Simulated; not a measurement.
# Electroresistance of Ru/BeO/Rh, part 3 of 6

Wanted: the change of resistance of Ru/BeO/Rh with the barrier's polarity. The lower electrode is Ru hcp(0001), the upper one Rh fcc(111); the barrier is BeO wurtzite(0001) (whole bilayers). In the first transport cell, after relaxation, the nearest pair of electrode and barrier is Ru–O at 2.15 Å, along the normal, at the lower face and Rh–Be at 2.47 Å, along the normal, at the upper one. All share a net of side 2.72 Å, which strains the lower electrode by +0.0 %, the upper one by +0.4 % and the barrier by +0.4 %, against typed lattice constants near PBE's. The first steps treat the bulk electrodes alone.

PBE DFT, plane waves, PAW files (the session's first sound run).

So far. Step 4 (Relaxing the interfaces, polarity O face on the lower …): The largest force component on a free atom ends at 0.034 eV/Å. The work functions of the outer faces are 4.95 and 5.17 eV.

### Step 5. Transmission over a wide range of energy, polarity O face on the lower electrode, gap between the electrodes 11.7 Å

This step: PBE DFT, plane waves, PAW files; ballistic transmission by layer matching between semi-infinite leads.

System of this step: Ru/BeO/Rh. The cell holds 27 atoms: 11 Ru, 4 O, 4 Be and 8 Rh. Cell: a = 2.720 Å, b = 2.720 Å, c = 62.545 Å, α = 90.0°, β = 90.0°, γ = 120.0°. Regions: left electrode, 11 atoms (11 Ru); barrier, 8 atoms (4 O and 4 Be); right electrode, 8 atoms (8 Rh). Vacuum lies along c.

The relaxed core is set between ideal electrode layers (this cell holds 8 atomic planes between the electrodes; where that differs from the relaxed slab, whole periods were copied in or cut out without a new relaxation), which the solver continues as semi-infinite leads. A wide energy window on a coarse mesh (18×18) shows where the Fermi level lies against the barrier's bands; the projected density of states shows how far the metals' states reach in.

Input file input.yaml:

```yaml
crystal:
  lattice:
    - [2.72, 0.0, 0.0]
    - [-1.36, 2.3555890983, 0.0]
    - [0.0, 0.0, 62.5453486612]
  atoms:
    - { symbol: Ru, position: [0.33333333, 0.66666667, 0.1119187941] }
    - { symbol: Ru, position: [0.0, 0.0, 0.146276446] }
    - { symbol: Ru, position: [0.33333333, 0.66666667, 0.1806340978] }
    - { symbol: Ru, position: [0.0, 0.0, 0.2149917497] }
    - { symbol: Ru, position: [0.33333333, 0.66666667, 0.2493494016] }
    - { symbol: Ru, position: [0.0, 0.0, 0.2837070534] }
    - { symbol: Ru, position: [0.33333333, 0.66666667, 0.3180647053] }
    - { symbol: Ru, position: [0.0, 0.0, 0.3524223571] }
    - { symbol: Ru, position: [0.33333333, 0.66666667, 0.386780009] }
    - { symbol: Ru, position: [0.0, 0.0, 0.4211376609] }
    - { symbol: Ru, position: [0.33333333, 0.66666667, 0.4540145541] }
    - { symbol: O, position: [0.33333333, 0.66666667, 0.4883478501] }
    - { symbol: Be, position: [0.66666667, 0.33333333, 0.4960082331] }
    - { symbol: O, position: [0.66666667, 0.33333333, 0.5231035545] }
    - { symbol: Be, position: [0.33333333, 0.66666667, 0.5312749178] }
    - { symbol: O, position: [0.33333333, 0.66666667, 0.558239173] }
    - { symbol: Be, position: [0.66666667, 0.33333333, 0.5664278545] }
    - { symbol: O, position: [0.66666667, 0.33333333, 0.5934739737] }
    - { symbol: Be, position: [0.33333333, 0.66666667, 0.601638398] }
    - { symbol: Rh, position: [0.33333333, 0.66666667, 0.6410642769] }
    - { symbol: Rh, position: [0.66666667, 0.33333333, 0.6762570546] }
    - { symbol: Rh, position: [0.0, 0.0, 0.7115610798] }
    - { symbol: Rh, position: [0.33333333, 0.66666667, 0.746865105] }
    - { symbol: Rh, position: [0.66666667, 0.33333333, 0.7821691302] }
    - { symbol: Rh, position: [0.0, 0.0, 0.8174731555] }
    - { symbol: Rh, position: [0.33333333, 0.66666667, 0.8527771807] }
    - { symbol: Rh, position: [0.66666667, 0.33333333, 0.8880812059] }
kpoints:
  mp_grid: { grid: [12, 12, 1] }
scf:
  occupations: { method: fermi_dirac, width: 0.1 }
  max_iter: 150
hamiltonian:
  xc: pbe
output:
  transmission:
    kmesh: [18, 18]
    e_range: [-2, 3]
    de: 0.1
    leads: [[4, 6], [23, 24]]
  dos: { projected: true, e_range: [-6, 5], de: 0.05 }
  write_potential: true
  write_density: true
  volumetric_format: npy
  elf: true
```

The run is started by

```console
> dft run input.yaml --threads 4 --pin off --max-ram 12288MiB --backend cpu --events-out ev --progress --plain --runs-dir out
```

Numbers of over 12 decimals in the logs are rounded to 6 here.

Output:

```text
[...]
Crystal: 27 atoms, lattice volume = 400.741 Å³
Basis set: ecut = 420 eV, 7895 PW (Γ)
Bands: 207, of which v1, the nominal top of the filled ones, is band 172 counted from 1 (171 counted from 0)
Symmetry: 6 space group operations
[...]
k-points: 19 of 144 (time reversal used)
[...]
SCF iter   1: F=—  HF=-118538.522952 eV  |F-HF|=—  |Δ(HF+E_count)|=         —  Δρ=2.68e-2  dr2=4.92e2  ethr=1.77e-3  ⟨swp⟩=7.1  Hψ=15889  notcnv=0  defer=68
[...]
SCF iter  10: F=-118537.949437 eV  HF=-118537.949437 eV  |F-HF|=1.18e-8  |Δ(HF+E_count)|=   5.30e-8  Δρ=1.21e-6  dr2=1.92e-8  ethr=2.91e-11  ⟨swp⟩=10.3  Hψ=10453  notcnv=0
SCF 1 converged in 10 iterations: F = -118537.949437 eV  dr2 = 1.92e-8
[...]
transmission: 230 of 2294 steps passed
transmission: 459 of 2294 steps passed
[...]
transmission: 2294 of 2294 steps passed
WARN: The output density's exchange-correlation potential varies sharply where the density is thin. Do not read a vacuum level from v_tot or v_xc, or from such a field of the output density. On a cell that repeats whose density bears no net charge and no dipole along the vacuum's axis use v_es (v_loc + v_h of the components); under efield.dipole_correction with no amplitude use v_es + v_field, which holds any externa [...]
SCF converged after 10 iterations
Free energy (F): -118537.949437 eV
[...]
Internal energy: -118537.239600 eV  (E = F + TS)
E sigma→0 (E₀):  -118537.594519 eV
Entropy (-TS):   -0.709837 eV (-26.290 meV/atom)
Fermi energy:    15.057152 eV
[...]
--- Band table (eV; the first three rows and the last of 19) ---
  k-point 0: bands = [... 168 lower, 14.0684, 14.0684, 14.0982, 14.1448, 14.1448, 14.3392, 14.3392, 14.3952, ... 31 higher]
  k-point 1: bands = [... 168 lower, 13.8842, 13.9608, 14.0245, 14.0252, 14.2140, 14.2202, 14.2790, 14.2860, ... 31 higher]
  k-point 2: bands = [... 168 lower, 13.7479, 13.7821, 13.8352, 13.8590, 13.9426, 13.9920, 14.0324, 14.0399, ... 31 higher]
  k-point 18: bands = [... 168 lower, 15.1860, 15.2383, 15.3212, 15.3954, 15.4116, 15.4388, 15.6551, 15.8805, ... 31 higher]
--- Transmission ---
  basis      : 55 plane waves across, 62 finite elements along
  points     : 37, standing for a mesh of 18 x 18
  energies   : 51 from -2.000000 to 3.000000 eV about the Fermi level, 0.100000 eV apart; the leads are filled to 0.000000 eV, and channels, transmission and decay are at 0.000000 eV
  crystal 0  : Ru2, at the sites [4, 6], period 4.2978 Å, over 21.49 Å; its Hamiltonian steps by up to 51.5 meV: too much for a lead, lay more layers or, if its atoms are ordered, name the step of that order
    offset         : up to 0.0000 Å between an atom of the period and one for which it stands
    channels       : 1.413580e0 a spin
    conductance    : none, the energies end too early or step too widely for 300 K: set another output.transmission.e_range or a lower de, or, where they end at an eighth of basis.ecutwfc, a higher one
    slowest decay  : 0.0920 /Å at (0.2778, 0.1667)
  crystal 1  : Rh1, at the sites [23, 24], period 2.2081 Å, over 17.66 Å; its Hamiltonian steps by up to 6.2 meV
[...]
channels       : 1.777778e0 a spin
[...]
junction   : crystal 0 to crystal 1, 17.37 to 46.31 Å
    transmission   : 6.338660e-5 a spin
[...]
```

Wall time 2.6 min (4 threads of Intel Xeon Platinum 8488C (Sapphire Rapids), shared host); peak memory 2.9 GiB; 8.5 min of CPU time.

The column dr2 measures how far the density is from self-consistency, as an energy; F and HF (Harris–Foulkes) agree once it is small.

This step gave:

```yaml
free_energy: -118537.9494 eV
fermi_energy: 15.06 eV
level_to_which_the_leads_are_filled: 0 eV from the Fermi level
transmission_at_the_fermi_level_a_spin_zone_mean: 6.34e-5
channels_of_the_lower_lead: 1.414
channels_of_the_upper_lead: 1.778
potential_step_in_the_lower_lead: 51.5 meV
potential_step_in_the_upper_lead: 6.2 meV
```

One spin. Transmission, zone mean against energy, zero at the Fermi level:

| energy (eV) | transmission, zone mean |
| --- | --- |
| -2.00 | 0.00168 |
| -1.80 | 0.00140 |
| -1.70 | 0.00263 |
| -1.50 | 8.9e-4 |
| -1.30 | 7.4e-4 |
| -1.00 | 3.5e-4 |
| -0.80 | 1.5e-4 |
| -0.60 | 3.3e-4 |
| -0.40 | 4.7e-4 |
| -0.30 | 3.3e-4 |
| -0.10 | 8.7e-5 |
| 0.00 | 6.3e-5 |
| 0.10 | 5.0e-5 |
| 0.40 | 5.0e-5 |
| 0.60 | 4.1e-5 |
| 0.90 | 4.9e-5 |
| 1.10 | 7.7e-5 |
| 1.30 | 1.2e-4 |
| 1.60 | 1.1e-4 |
| 1.80 | 1.6e-4 |
| 2.00 | 5.5e-5 |
| 2.30 | 8.8e-5 |
| 2.50 | 8.4e-5 |
| 2.80 | 7.2e-5 |
| 3.00 | 1.1e-4 |

One spin. Table of open channels, zone mean by energy, zero at the Fermi level:

| energy (eV) | lower lead | upper lead |
| --- | --- | --- |
| -2.00 | 1.44 | 1.85 |
| -1.90 | 1.56 | 1.83 |
| -1.70 | 1.69 | 1.73 |
| -1.60 | 1.78 | 1.72 |
| -1.50 | 1.72 | 1.83 |
| -1.30 | 1.63 | 1.99 |
| -1.20 | 1.49 | 1.88 |
| -1.10 | 1.51 | 1.92 |
| -0.90 | 1.47 | 1.85 |
| -0.80 | 1.60 | 1.69 |
| -0.60 | 1.60 | 1.67 |
| -0.50 | 1.58 | 1.67 |
| -0.40 | 1.45 | 1.81 |
| -0.20 | 1.38 | 1.69 |
| -0.10 | 1.43 | 1.63 |
| 0.00 | 1.41 | 1.78 |
| 0.20 | 1.30 | 1.89 |
| 0.30 | 1.38 | 2.04 |
| 0.40 | 1.43 | 2.09 |
| 0.60 | 1.45 | 1.47 |
| 0.70 | 1.49 | 1.04 |
| 0.80 | 1.69 | 0.994 |
| 1.00 | 1.91 | 0.639 |
| 1.10 | 1.83 | 0.602 |
| 1.20 | 1.98 | 0.583 |
| 1.40 | 2.04 | 0.620 |
| 1.50 | 1.67 | 0.657 |
| 1.60 | 1.57 | 0.657 |
| 1.80 | 1.05 | 0.694 |
| 1.90 | 0.556 | 0.713 |
| 2.10 | 0.574 | 0.731 |
| 2.20 | 0.648 | 0.731 |
| 2.30 | 0.648 | 0.731 |
| 2.50 | 0.630 | 0.75 |
| 2.60 | 0.667 | 0.769 |
| 2.70 | 0.685 | 0.769 |
| 2.90 | 0.759 | 0.806 |
| 3.00 | 0.759 | 0.787 |

Transmission over k1 and k2. At 0.0000 eV from the Fermi level; zeros and values more than six decades under the largest are shown at that floor.

log10 of the mean of each cell; the least values stand at a floor. Values, 12 rows by 16 columns:
```
-3.7 -3.9 -4.2 -5.0 -8.2 -8.2 -5.0 -4.2 -3.8 -3.7 -4.2 -5.2 -5.0 -5.0 -5.3 -4.1
-4.6 -4.4 -4.5 -5.3 -5.4 -5.2 -5.4 -5.0 -4.5 -4.4 -4.7 -4.9 -5.2 -5.7 -5.6 -5.0
-4.7 -8.2 -5.7 -4.6 -4.5 -4.7 -4.7 -4.6 -4.4 -4.9 -6.0 -5.2 -4.8 -5.0 -5.4 -4.9
-4.8 -8.2 -5.5 -4.7 -4.8 -5.1 -4.7 -4.7 -4.9 -4.9 -4.8 -5.4 -5.4 -4.9 -5.2 -5.2
-3.9 -4.5 -5.3 -4.8 -4.8 -4.7 -4.4 -3.7 -3.7 -4.5 -4.8 -4.8 -5.1 -4.9 -4.3 -3.8
-3.7 -3.9 -4.4 -4.6 -4.6 -4.8 -4.4 -3.3 -2.4 -3.5 -4.5 -4.9 -4.5 -4.8 -4.2 -3.7
-3.7 -3.7 -4.3 -4.9 -4.8 -4.8 -4.7 -4.4 -3.4 -3.5 -4.4 -4.7 -4.7 -4.8 -5.0 -4.2
-4.6 -4.4 -4.8 -5.0 -6.0 -4.9 -4.7 -4.9 -4.6 -4.5 -4.5 -4.9 -4.8 -4.8 -5.7 -5.3
-4.7 -4.9 -5.3 -4.8 -4.9 -5.6 -5.6 -4.7 -4.7 -4.9 -5.0 -4.9 -4.5 -4.8 -5.9 -8.2
-4.7 -4.9 -5.6 -5.4 -4.9 -4.9 -4.9 -4.9 -4.7 -4.8 -4.9 -4.8 -4.7 -5.0 -5.0 -4.9
-3.9 -4.4 -5.3 -5.2 -5.2 -5.3 -4.3 -3.8 -4.0 -4.5 -5.4 -8.2 -8.2 -4.9 -4.1 -4.0
-3.7 -3.7 -4.6 -4.7 -4.7 -4.8 -4.2 -3.6 -3.8 -3.7 -4.6 -4.9 -4.8 -4.8 -4.3 -3.6
```
Columns: k1 (b1) from -0.5 to 0.444; rows upwards: k2 (b2) from -0.5 to 0.444.

Open channels of the lower lead over k1 and k2. At 0.0000 eV from the Fermi level.

Values, 12 rows by 16 columns, each cell a mean:
```
2.41 3.00 2.33 0.56 0.00 0.00 0.52 2.15 3.00 2.56 1.00 1.00 1.00 1.00 1.00 1.00
1.07 1.67 1.44 0.85 0.67 0.67 0.67 0.96 1.67 1.52 1.00 1.00 1.00 1.00 1.00 1.00
0.89 0.00 0.33 1.44 2.00 2.00 2.00 2.00 1.93 1.11 0.22 0.30 0.85 1.00 1.00 1.00
0.89 0.00 0.33 1.44 2.00 2.00 2.00 2.00 2.00 1.93 1.33 0.37 0.19 0.78 1.00 1.00
1.67 1.37 0.56 1.44 2.00 2.00 2.00 2.30 2.30 2.00 2.00 1.70 0.78 0.78 1.52 1.67
3.00 2.85 1.89 1.44 2.00 2.00 2.00 2.89 2.96 2.52 2.00 2.00 1.81 1.22 2.56 3.00
2.33 2.33 1.89 0.85 1.22 1.89 2.00 2.00 2.67 2.52 2.00 2.00 2.00 1.33 0.74 2.15
1.00 1.00 1.00 0.56 0.19 1.00 1.85 2.00 2.00 2.00 2.00 2.00 2.00 1.33 0.22 0.30
1.00 1.00 1.00 1.00 0.63 0.11 0.52 1.56 2.00 2.00 2.00 2.00 2.00 1.33 0.22 0.00
1.00 1.00 1.00 1.00 1.00 0.78 0.67 0.96 1.33 1.33 1.33 1.33 1.33 1.11 0.74 0.67
1.59 1.00 1.00 1.00 1.00 1.00 1.00 2.78 2.85 1.37 0.22 0.00 0.00 0.67 2.56 3.00
2.93 2.04 1.00 1.00 1.00 1.00 1.00 2.78 3.00 2.56 0.89 0.67 0.67 0.89 1.52 2.85
```
Columns: k1 (b1) from -0.5 to 0.444; rows upwards: k2 (b2) from -0.5 to 0.444.

Open channels of the upper lead over k1 and k2. At 0.0000 eV from the Fermi level.

Values, 12 rows by 16 columns, each cell a mean:
```
2.07 2.52 2.11 1.89 1.33 1.33 1.85 2.30 2.59 1.85 1.22 1.15 1.15 1.00 1.26 1.04
1.41 2.15 2.56 2.19 2.00 1.56 1.85 2.30 2.07 2.52 1.67 1.15 1.15 1.89 1.56 1.04
1.00 1.22 2.00 2.00 2.00 2.00 2.00 2.00 2.00 2.00 1.78 1.19 1.00 1.00 1.26 1.04
1.00 1.22 1.78 1.63 2.00 2.00 2.00 2.00 2.00 2.00 1.78 1.48 1.30 1.00 1.26 1.04
2.00 2.07 2.22 2.00 2.00 2.00 2.00 2.00 2.00 2.00 2.00 2.00 2.00 2.22 2.07 1.41
2.67 2.59 2.22 2.00 2.00 2.00 2.00 2.00 2.59 2.00 2.00 2.00 2.00 2.22 2.07 2.59
1.96 1.74 2.22 2.37 2.00 2.00 2.00 2.00 2.00 2.00 2.00 2.00 2.00 2.00 2.52 2.07
1.30 1.07 1.33 1.33 1.70 1.56 1.85 2.00 2.00 2.00 2.00 2.00 2.00 1.56 1.85 1.41
1.00 1.15 1.44 1.00 1.00 1.44 1.93 2.00 2.00 2.00 2.00 2.00 2.00 2.00 2.00 1.11
1.00 1.00 1.44 1.74 1.00 1.00 1.78 2.59 2.00 2.00 1.78 1.63 2.00 2.00 2.52 1.78
1.89 1.15 1.44 1.00 1.37 1.22 1.52 1.96 2.37 2.52 1.89 1.67 1.67 2.33 2.15 2.30
2.56 1.67 1.44 1.00 1.00 1.00 1.52 1.96 2.89 2.00 1.67 1.00 1.00 1.22 1.85 2.30
```
Columns: k1 (b1) from -0.5 to 0.444; rows upwards: k2 (b2) from -0.5 to 0.444.

Projected DOS an atom over height of the atomic layer and energy from the Fermi level. Layers: Ru Ru Ru Ru Ru Ru Ru Ru Ru Ru Ru O Be O Be O Be O Be Rh Rh Rh Rh Rh Rh Rh Rh; projections on atoms miss part of the total, and the computed bands can run out at the top of the range; a column is the mean of 2 neighbouring layers, the last of those left over.

Ten even steps from '0' (0.00 states/eV) to '9' (2.45 states/eV), each cell a mean:
```
00000000000000
00000000000000
00000000000000
00000000000000
10000000000000
11111000000001
34444200000001
67777300001111
54445200014444
53333200037778
43332200035557
43333200045558
55554200036657
86666400034447
66666300056669
56667300048887
33334210025554
55555421125554
44554444225555
54444523227675
56666422317772
25445322202220
```
Columns: height of the atomic layer (Å) from 8.07 to 55.5 (not evenly spaced); rows upwards: energy from the Fermi level (eV) from -6 to 5.

ELF in the ca plane at fractional y = 0.667, with atoms of Ru and O and Be and Rh within 0.2 Å of it. It is the smooth field of the valence electrons, not physical close to the nuclei.

Values, 5 rows by 16 columns, each cell a mean:
```
0.38 0.28 0.28 0.28 0.30 0.34 0.26 0.28 0.11 0.19 0.26 0.69 0.21 0.18 0.14 0.59
0.30 0.27 0.33 0.31 0.28 0.29 0.31 0.33 0.26 0.58 0.22 0.60 0.23 0.56 0.30 0.48
0.28 0.28 0.53 0.48 0.28 0.29 0.46 0.54 0.50 0.72 0.21 0.18 0.36 0.72 0.49 0.16
0.29 0.28 0.52 0.49 0.29 0.30 0.46 0.51 0.52 0.64 0.22 0.07 0.40 0.64 0.51 0.08
0.28 0.27 0.41 0.36 0.28 0.29 0.37 0.42 0.36 0.73 0.19 0.50 0.25 0.72 0.38 0.38
```
Columns run along c (16.0 Å, from fractional 0.34 to 0.60 of the cell), rows up along a (2.7 Å). Atoms in or near the plane, at fractional coordinates: Ru at (0.39, 0.33), Ru at (0.45, 0.33), O at (0.49, 0.33), Be at (0.53, 0.33), O at (0.56, 0.33).

Valence density in the ca plane at fractional y = 0.667, with atoms of Ru and O and Be and Rh within 0.2 Å of it. It is the smooth field of the valence electrons, not physical close to the nuclei.

Ten even steps from '0' (0.10 × 1e0 e/Å³) to '9' (9.39 × 1e0 e/Å³), each cell a mean:
```
00000000011000000000000000000000000000000000
00000000011000000000000000000000000000000000
00011000000000011000000000000000000000000000
00245200000000354100121000000000122000000000
00499610000001698300364100000000364100000000
00499610000001698300364100000000364100000000
00256300000001365100132000000000132000000000
00011000000000111000000000000000000000000000
```
Columns run along c (16.0 Å, from fractional 0.36 to 0.62 of the cell), rows up along a (2.7 Å). Atoms in or near the plane, at fractional coordinates: Ru at (0.39, 0.33), Ru at (0.45, 0.33), O at (0.49, 0.33), Be at (0.53, 0.33), O at (0.56, 0.33), Be at (0.60, 0.33).

Electrostatic potential energy in the ca plane at fractional y = 0.667, with atoms of Ru and O and Be and Rh within 0.2 Å of it. With pseudopotentials it is smooth inside the atoms' cores, unlike the true potential.

Ten even steps from '0' (-72 eV) to '9' (17 eV), each cell a mean:
```
99999999866899999999999999999999999999999999
99999999866899999999999999999999999999999999
99877899988899877899999999999999999999999999
99621489999998412699867999987789867999987789
98300179999996100388545899974478545899975469
98300179999996100388535899974478535899975469
98521489999997312699767999987689767999987689
99876899988899767899999999999999999999999999
```
Columns run along c (16.0 Å, from fractional 0.36 to 0.62 of the cell; values clipped at the 3rd and 97th percentile), rows up along a (2.7 Å). Atoms in or near the plane, at fractional coordinates: Ru at (0.39, 0.33), Ru at (0.45, 0.33), O at (0.49, 0.33), Be at (0.53, 0.33), O at (0.56, 0.33), Be at (0.60, 0.33).

At the Fermi level the transmission is 6.3e-5, as a zone mean for one spin on this coarse mesh. At the Fermi level the layers of this cell's barrier hold from 1.0e-4 to 0.040 states an eV and atom. In the worse lead the potential repeats within 52 meV, which the program flags as too much for a lead, so G carries that doubt.

(Part 3 of 6 ends here.)

[Logs are printed without paths, hosts, clocks, repeated set-up lines and the standing remarks that a program may print on its own settings, such as how far it seeks lower states.]

[Hosts, paths, dates, database ids (printed as entryN), source tags and the programs' standing remarks are cut or masked in the printed files.]
